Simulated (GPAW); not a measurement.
# 2H-CrTe2 monolayer: work function by functional and basis, part 2 of 2

Wanted: work functions and dipole of 2H-CrTe2 monolayer, with the cost of each level. Where a layer proves gapped, the work function hangs on where the smearing puts the Fermi level, and the band edges take its place.

GPAW 26.7.0; GPAW, PAW setups; layer in a repeated cell with vacuum, relaxation of atoms and in-plane cell (the session's first sound run).

So far, upper work function (eV): step 3 (plane waves, PBE) 4.57; step 6 (RPBE) 4.46; step 7 (GPAW, PAW setups) 4.79; step 8 (revPBE) 4.46; step 9 (mode fd, grid spacing 0.18 Å, PBE, GPAW) 4.58.

## (10) Atomic orbitals: mode = "lcao"

Atom-centred orbitals end a few angstrom from the surface, which tests how much the density's tail matters.

Contents of run.py:

```python
import json
import numpy as np
from ase import Atoms
from gpaw import GPAW

slab = Atoms(
    ['Te', 'Cr', 'Te'],
    positions=[
        [-0.00000, 2.00418, 8.00000],
        [-0.00000, 0.00000, 9.70527],
        [-0.00000, 2.00418, 11.41055]],
    cell=[[3.47135, 0.0, 0.0], [-1.73568, 3.00628, 0.0], [0.0, 0.0, 19.4105]],
    pbc=[True, True, False])

slab.calc = GPAW(mode='lcao', basis='dzp', h=0.18, xc='PBE', kpts={'size': (9, 9, 1), 'gamma': True},
                 occupations={'name': 'fermi-dirac', 'width': 0.05}, nbands='120%',
                 convergence={'density': 1e-05}, maxiter=200,
                 poissonsolver={'dipolelayer': 'xy'},
                 symmetry={'tolerance': 1e-3}, txt='slab.txt')
result = {}
energy = slab.get_potential_energy()
fermi = slab.calc.get_fermi_level()
v = slab.calc.get_electrostatic_potential().mean((0, 1)) - fermi
n = slab.calc.get_pseudo_density().mean((0, 1))
L = slab.cell[2, 2]
z = np.arange(len(v)) * L / len(v)
low, high = slab.positions[:, 2].min(), slab.positions[:, 2].max()
below, above = np.interp([low - 5.8, high + 5.8], z, v)
slopes = [np.interp(x, z, np.gradient(v, z)) for x in (low - 5.8, high + 5.8)]
eps = np.array([[slab.calc.get_eigenvalues(k, s) for k in range(len(slab.calc.get_ibz_k_points()))]
                for s in range(slab.calc.get_number_of_spins())]) - fermi
top, bottom = eps[eps < 0].max(), eps[eps > 0].min()
dipole = slab.get_dipole_moment()[2]
print(f'energy {energy:.4f} eV, Fermi level {fermi:.4f} eV, dipole {dipole:.5f} e A')
print(f'potential 5.8 A off the faces, from the Fermi level: lower {below:.4f} eV, upper {above:.4f} eV')
print(f'slope of the potential there: lower {slopes[0]:.5f}, upper {slopes[1]:.5f} eV/A')
print(f'nearest levels on the mesh: {top:.4f} and {bottom:.4f} eV')
print('magnetic moment', round(slab.get_magnetic_moment(), 3))
result.update(energy=energy, fermi=fermi, dipole=dipole, below=below, above=above, slopes=slopes, edges=[top, bottom],
              z=z.tolist(), v=v.tolist(), n=n.tolist(), positions=slab.positions.tolist(),
              forces=slab.get_forces(apply_constraint=False).tolist(), moments=slab.get_magnetic_moments().tolist())
json.dump(result, open('result.json', 'w'))
```

Run with:

```sh
> OMP_NUM_THREADS=1 OPENBLAS_NUM_THREADS=1 python run.py
```

Wall time 23 s (1 thread of INTEL XEON PLATINUM 8581C at 2.30GHz (Emerald Rapids), shared host); peak memory 0.24 GiB.

Numbers from this step:

```
dipole along the normal                    : 4.97e-4 e·Å
levels nearest the Fermi level on the mesh : -0.2565, 0.2502 eV from the Fermi level
upper work function                        : 4.550 eV
lower work function                        : 4.559 eV
upper ionisation energy                    : 4.806 eV
```

The highest filled level lies 0.257 eV under the Fermi level, so the ionisation energy from the upper face is 4.550 + 0.257 = 4.806 eV, against 4.835 eV in the base run.

## (11) All levels side by side

Times are for 1 thread of INTEL XEON PLATINUM 8581C at 2.30GHz (Emerald Rapids), shared host. The series side by side:

| no. | run | upper ionisation energy (eV) | time | memory (GiB) |
| --- | --- | --- | --- | --- |
| 1 | pw | 4.835 | 12 s | 0.18 |
| 2 | LDA | 5.115 | 17 s | 0.18 |
| 3 | vdW DF2 | 5.171 | 18 s | 0.34 |
| 4 | RPBE | 4.722 | 12 s | 0.18 |
| 5 | optPBE vdW | 5.054 | 20 s | 0.34 |
| 6 | revPBE | 4.727 | 12 s | 0.19 |
| 7 | fd | 4.841 | 63 s | 0.32 |
| 8 | lcao | 4.806 | 23 s | 0.24 |

## (12) Side by side

Results and costs are gathered.

This step: comparison of work functions, dipole and cost (GPAW 26.7.0).

Ladder, by row:

| step | code | work function, upper (eV) | work function, lower (eV) | dipole (e Å) | wall time (s) | peak memory (GiB) | threads |
| --- | --- | --- | --- | --- | --- | --- | --- |
| pw | GPAW | 4.57 | 4.58 | 5.07e-5 | 12.2 | 0.18 | 1 |
| LDA | GPAW | 4.853 | 4.862 | 4.64e-5 | 16.52 | 0.18 | 1 |
| vdW-DF2 | GPAW | 4.91 | 4.919 | 5.03e-5 | 17.92 | 0.34 | 1 |
| RPBE | GPAW | 4.457 | 4.466 | 5.21e-5 | 11.73 | 0.18 | 1 |
| optPBE-vdW | GPAW | 4.791 | 4.8 | 5.06e-5 | 19.92 | 0.34 | 1 |
| revPBE | GPAW | 4.463 | 4.472 | 5.17e-5 | 11.69 | 0.19 | 1 |
| fd | GPAW | 4.577 | 4.586 | 4.95e-4 | 62.76 | 0.32 | 1 |
| lcao | GPAW | 4.55 | 4.559 | 4.97e-4 | 22.55 | 0.24 | 1 |

## (13) A changed run

One more run, with changed settings.

This step: GPAW, PAW setups; slab in vacuum (GPAW 26.7.0).

run.py: that of step 10 with these lines changed.

```diff
@@ -3,3 +3,4 @@
 from ase import Atoms
-from gpaw import GPAW
+from gpaw import GPAW, PW
+from gpaw.external import ConstantElectricField
 
@@ -14,6 +15,7 @@
 
-slab.calc = GPAW(mode='lcao', basis='dzp', h=0.18, xc='PBE', kpts={'size': (9, 9, 1), 'gamma': True},
-                 occupations={'name': 'fermi-dirac', 'width': 0.05}, nbands='120%',
-                 convergence={'density': 1e-05}, maxiter=200,
+slab.calc = GPAW(mode=PW(400), xc='PBE', kpts={'size': (9, 9, 1), 'gamma': True},
+                 occupations={'name': 'fermi-dirac', 'width': 0.05}, nbands='160%',
+                 convergence={'density': 1e-05}, maxiter=75,
                  poissonsolver={'dipolelayer': 'xy'},
+                 external=ConstantElectricField(3.0, [0, 0, 1]),
                  symmetry={'tolerance': 1e-3}, txt='slab.txt')
```

The job ended after 54 s (1 thread; peak memory 0.24 GiB).

The run finished. A setting was moved off its sound value on purpose, so it serves as a test and not as the result.

The fault put into the input: a field far too strong (field = 3.0).

The two runs compared:

| quantity | this run | sound run | difference |
| --- | --- | --- | --- |
| dipole along the normal (e·Å) | 1.7511 | 5.066e-5 | 1.75 |

The two runs differ clearly in the dipole along the normal: 1.75 e·Å against 5.1e-5 e·Å.

## (14) Outcome

| Property | Result |
| --- | --- |
| work function, upper and lower face (Fermi level placed in the gap by the smearing) | 4.570 and 4.580 eV |
| ionisation energy from the upper face (highest filled level on the mesh) | 4.83 eV |
| electron affinity from the upper face (lowest empty Kohn-Sham level on the mesh) | 4.31 eV |
| dipole along the normal | 5.1e-5 e Å, near the numerical noise |

**Reading.** With plane waves and PBE the ionisation energy from the upper face is 4.83 eV and the Kohn-Sham electron affinity 4.31 eV. The levels nearest the Fermi level on the mesh lie 0.525 eV apart, so the slab is gapped there: the smearing puts the Fermi level inside the gap, and from either face the ionisation energy is the work function plus 0.26 eV. Both are Kohn-Sham levels on the mesh, and semilocal gaps are too small, so the affinity tends to come out too large and the ionisation energy too small. Work functions of a gapped slab move with the place of the Fermi level in the gap; over the runs without a planted fault the highest filled level on the mesh lies 4.72 (RPBE) to 5.17 eV (vdW-DF2) under the upper vacuum level. The starting lattice was a guess from atomic radii; the relaxation moved it by -6 %. With elements this heavy, spin-orbit coupling can move band edges by tenths of an eV. The runs had no spin polarisation, so a magnetic state, which thin layers of d-metal atoms can have, wasn't tested. The layer's cell and atoms come from the relaxation; spin-orbit coupling and temperature are left out.

[Logs are printed without paths, hosts, clocks, repeated set-up lines and the standing remarks that a program may print on its own settings, such as how far it seeks lower states.]

[Hosts, paths, dates, database ids (printed as entryN), source tags and the programs' standing remarks are cut or masked in the printed files.]
